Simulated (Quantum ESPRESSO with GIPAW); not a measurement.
# CSNCl2F5: from the crystal structure to its NMR spectrum

Wanted: NMR shieldings for each site of CSNCl2F5.

Main program and level: Quantum ESPRESSO with GIPAW 8.0dev (patched build); DFT, PBEsol, plane-wave PAW (pslibrary 1.0.0 recipes), scalar-relativistic, GIPAW; a patched development version of the program.

## Step 1: Starting point

The cell holds 20 atoms: 4 Cl, 2 S, 10 F, 2 N and 2 C. Cell: a = 5.729 Å, b = 7.837 Å, c = 8.654 Å, α = 73.7°, β = 88.8°, γ = 70.2°.

The cell is a computed entry of the Materials Project; it need not be the form that is stable at ambient conditions.

This structure had its atoms relaxed beforehand (DFT, PBEsol, plane-wave PAW (pslibrary 1.0.0 recipes), Quantum ESPRESSO with GIPAW), starting from the database entry, since shieldings follow bond lengths closely.

## Step 2: The SCF step

GIPAW is a response on top of the ground state, so the wavefunctions come first. Their errors pass straight into the induced current, hence the tight threshold. A few empty states are carried so that the solver misses no level; the response is solved without them. The mesh has a spacing of 0.45 Å⁻¹ at most. The PAW files were made with ld1.x from the pslibrary 1.0.0 recipes, with GIPAW reconstruction switched on (the recipe of F slightly mended, as the packaged one fails to give a sound file).

scf.in reads:

```
&control
  calculation = 'scf'
  prefix = 'x'
  outdir = './tmp/'
  pseudo_dir = './'
/
&system
  ibrav = 0
  nat = 20
  ntyp = 5
  ecutwfc = 55
  ecutrho = 340
  nbnd = 68
/
&electrons
  conv_thr = 1.0d-10
  mixing_beta = 0.7
  electron_maxstep = 100
/
ATOMIC_SPECIES
  Cl 35.450 Cl.pbesol-n-kjpaw_psl.1.0.0-gipaw.UPF
  S 32.060 S.pbesol-n-kjpaw_psl.1.0.0-gipaw.UPF
  F 18.998 F.pbesol-n-kjpaw_psl.1.0.0-gipaw.UPF
  N 14.007 N.pbesol-n-kjpaw_psl.1.0.0-gipaw.UPF
  C 12.011 C.pbesol-n-kjpaw_psl.1.0.0-gipaw.UPF
CELL_PARAMETERS angstrom
  5.72868300 0.00000000 0.00000000
  2.65629800 7.37363100 0.00000000
  0.18065900 2.51973900 8.27659700
ATOMIC_POSITIONS crystal
  Cl 0.71494458 0.59837210 0.34125091
  Cl 0.28505542 0.40162790 0.65874909
  Cl 0.00874994 0.14932040 0.72133567
  Cl 0.99125006 0.85067960 0.27866433
  S 0.57805858 0.80576650 0.79609669
  S 0.42194142 0.19423350 0.20390331
  F 0.38103976 0.80668754 0.93170292
  F 0.61896024 0.19331246 0.06829708
  F 0.78630558 0.78371187 0.92838082
  F 0.21369442 0.21628813 0.07161918
  F 0.78002310 0.79157513 0.66438421
  F 0.21997690 0.20842487 0.33561579
  F 0.66072299 0.57893246 0.84821344
  F 0.33927701 0.42106754 0.15178656
  F 0.37517297 0.81359210 0.66481825
  F 0.62482703 0.18640790 0.33518175
  N 0.48828943 0.95555123 0.25956452
  N 0.51171057 0.04444877 0.74043548
  C 0.70387981 0.82894682 0.28707615
  C 0.29612019 0.17105318 0.71292385
K_POINTS automatic
  3 2 2 1 1 1
```

Command:

```sh
> mpirun -np 4 pw.x -nk 4 -in scf.in > scf.out
```

The program printed:

```text
[...]
as large as its charge; the limit is 4.5
     Functions over the limit replaced by smooth ones with the moment of the charge, as mend_augmentation asks: 2
     This moves results (see INPUT_PW). Waves and levels in the save fit builds from 8.0dev_s219 on
     using ibrav=0 with symmetry is DISCOURAGED, use correct ibrav instead

     bravais-lattice index     =            0
     lattice parameter (alat)  =      10.8256  a.u.
     unit-cell volume          =    2359.3078 (a.u.)^3
     number of atoms/cell      =           20
     number of atomic types    =            5
     number of electrons       =       128.00
     number of Kohn-Sham states=           68
     kinetic-energy cutoff     =      55.0000  Ry
     charge density cutoff     =     340.0000  Ry
     scf convergence threshold =      1.0E-10
     mixing beta               =       0.7000
     number of iterations used =            8  plain     mixing
     Exchange-correlation= SLA-PW-PSX-PSC
                           (   1   4  10   8   0   0   0)
[...]
Cl                7.00    35.45000     Cl( 1.00)
     S                 6.00    32.06000     S ( 1.00)
     F                 7.00    18.99800     F ( 1.00)
     N                 5.00    14.00700     N ( 1.00)
     C                 4.00    12.01100     C ( 1.00)

      2 Sym. Ops., with inversion, found
[...]
number of k points=     6
[...]
Dense  grid:   249709 G-vectors     FFT dimensions: (  64,  90,  96)

     Smooth grid:   129997 G-vectors     FFT dimensions: (  54,  72,  80)

     Check: negative core charge=   -0.000004

     Initial potential from superposition of free atoms

     starting charge     127.9998, renormalised to     128.0000
     Starting wfcs are   80 randomized atomic wfcs

     Self-consistent Calculation

     iteration #  1     ecut=    55.00 Ry     beta= 0.70
     Davidson diagonalization with overlap
     ethr =  1.00E-02,  avg # of iterations =  2.0

     total energy              =   -1119.71146143 Ry
     estimated scf accuracy    <       2.68352736 Ry

     iteration #  2     ecut=    55.00 Ry     beta= 0.70
     Davidson diagonalization with overlap
     ethr =  2.10E-03,  avg # of iterations =  3.0

     total energy              =   -1120.52469113 Ry
     estimated scf accuracy    <       3.05045331 Ry

     iteration #  3     ecut=    55.00 Ry     beta= 0.70
     Davidson diagonalization with overlap
     ethr =  2.10E-03,  avg # of iterations =  2.0

     total energy              =   -1120.99215321 Ry
     estimated scf accuracy    <       0.11065856 Ry

[...]
total energy              =   -1121.05651715 Ry
[...]
iteration # 14     ecut=    55.00 Ry     beta= 0.70
     Davidson diagonalization with overlap
     ethr =  1.42E-13,  avg # of iterations =  3.3

     total energy              =   -1121.05651715 Ry
     estimated scf accuracy    <          1.6E-10 Ry

     iteration # 15     ecut=    55.00 Ry     beta= 0.70
     Davidson diagonalization with overlap
     ethr =  1.26E-13,  avg # of iterations =  2.0

     The highest empty levels of an scf can be off by 1 eV or more

     End of self-consistent calculation
     [one-electron energies left out]

     highest occupied, lowest unoccupied level (ev):    -0.1653    4.2118

!    total energy              =   -1121.05651715 Ry
     total all-electron energy =     -7642.626253 Ry
     estimated scf accuracy    <          1.5E-11 Ry

     The total energy is the sum of the following terms:
     one-electron contribution =    -577.16895299 Ry
     hartree contribution      =     347.17561198 Ry
     xc contribution           =    -167.82252304 Ry
     ewald contribution        =    -322.88258771 Ry
     one-center paw contrib.   =    -400.35806539 Ry

     convergence has been achieved in  15 iterations
[...]
JOB DONE.
```

It took 2.3 min on 4 MPI ranks of Arm Neoverse V1, shared host; peak memory 1.9 GiB.

It converged in 15 cycles to an estimated accuracy of 1e-11 Ry, on 6 irreducible k-points.

(Part 1 of 2 ends here.)

[Banner, clock, file and message-heading lines were taken out of the pw.x and gipaw.x logs.]

[Logs are printed without paths, hosts, clocks, repeated set-up lines and the standing remarks that a program may print on its own settings, such as how far it seeks lower states.]

[Hosts, paths, dates, database ids (printed as entryN), source tags and the programs' standing remarks are cut or masked in the printed files.]

[Where no reference line passes its bar on scatter, no shift is given, so a measured shift of this compound may stand uncompared.]
